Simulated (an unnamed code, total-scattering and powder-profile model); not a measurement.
**Local structure from G(r)**

The sample is crystalline RbTi2. G(r) = 4πr[ρ(r) − ρ₀] is calculated in real space: each pair gives a Gaussian of variance (Ui + Uj)(1 − δ₂/r² + Qbroad²r²) and weight bi bj/⟨b⟩², damped by exp(−(Qdamp r)²/2) and cut at Qmax. Settings: X-ray weights (bi = Z), Uiso Rb 0.007, Ti 0.0106 Å², Qmax 22 Å⁻¹, Qdamp 0.03 Å⁻¹, Qbroad 0.01 Å⁻¹, δ₂ 2.5 Å², r up to 10.0 Å.

```text
 0.90  -0.38   1.00  -0.40   1.10  -0.44   1.20  -0.51
 1.30  -0.52   1.40  -0.56   1.50  -0.62   1.60  -0.63
 1.70  -0.70   1.80  -0.74   1.90  -0.75   2.00  -0.83
 2.10  -0.85   2.20  -0.84   2.30  -0.70   2.40   0.20
 2.50   1.27   2.60   1.05   2.70  -0.16   2.80  -0.97
 2.90  -1.15   3.00  -1.21   3.10  -1.27   3.20  -1.26
 3.30  -1.17   3.40  -0.35   3.50   1.54   3.60   2.62
 3.70   1.32   3.80   0.18   3.90   1.57   4.00   3.13
 4.10   2.20   4.20  -0.04   4.30  -1.42   4.40  -1.72
 4.50  -1.79   4.60  -1.88   4.70  -1.83   4.80  -1.73
 4.90  -1.08   5.00   0.27   5.10   1.10   5.20   1.81
 5.30   3.77   5.40   4.97   5.50   3.34   5.60   1.00
 5.70  -0.20   5.80  -1.05   5.90  -1.87   6.00  -2.26
 6.10  -2.38   6.20  -2.21   6.30  -1.43   6.40  -0.24
 6.50   0.16   6.60  -0.83   6.70  -2.05   6.80  -2.52
 6.90  -2.53   7.00  -1.84   7.10  -0.34   7.20   1.23
 7.30   2.53   7.40   3.07   7.50   2.18   7.60   0.54
 7.70  -0.81   7.80  -0.98   7.90   1.00   8.00   4.00
 8.10   5.13   8.20   3.71   8.30   1.20   8.40  -1.22
 8.50  -2.66   8.60  -2.52   8.70  -1.28   8.80  -0.42
 8.90  -0.66   9.00  -0.97   9.10  -0.57   9.20  -0.54
 9.30  -1.57   9.40  -2.29   9.50  -1.23   9.60   0.86
 9.70   1.48   9.80  -0.30   9.90  -2.19  10.00  -1.81
```
(pairs of r in Å and G in Å⁻²)

Q: Which pairs make the first peaks, at what distances and how many?

| maximum (Å) | G (Å⁻²) | heaviest pairs near it |
| --- | --- | --- |
| 2.54 | 1.4 | Ti–Ti 2.540 Å, 4 per Ti on average |
| 3.59 | 2.6 | Rb–Rb 3.592 Å, 4 per Rb on average; Ti–Ti 3.592 Å, 4 per Ti on average |
| 4.01 | 3.2 | Rb–Ti 4.020 Å, 8 per Rb on average |

Weights bi bj/⟨b⟩² an atom pair: Rb–Rb 1.88, Rb–Ti 1.12, Ti–Ti 0.66.

Below the shortest distance G follows −4πρ₀r with ρ₀ = 0.0323 Å⁻³, a slope of -0.406 Å⁻³. The cut at Qmax adds ripples of period 2π/Qmax = 0.29 Å.

The structure:

Space group P4/mmm (no. 123), a = 3.5923 Å, c = 7.1924 Å.

```
site  atom  x    y    z
  1a    Rb  0    0    0
  2e    Ti  0  1/2  1/2
```

The structure is made up (other elements in a known structure type) and was relaxed with DFT (r2SCAN) in that symmetry; it need not be stable.

Cost of the run (unnamed code, cell relaxation, r2SCAN, RbTi2, 3 atoms, k-mesh 5×5×7, cutoff 500 eV): 25 s of wall time on 4 threads of AMD EPYC 9R45 (Zen 5), shared host.

[Logs are printed without paths, hosts, clocks, repeated set-up lines and the standing remarks that a program may print on its own settings, such as how far it seeks lower states.]

[A formula made up here can match a known compound.]
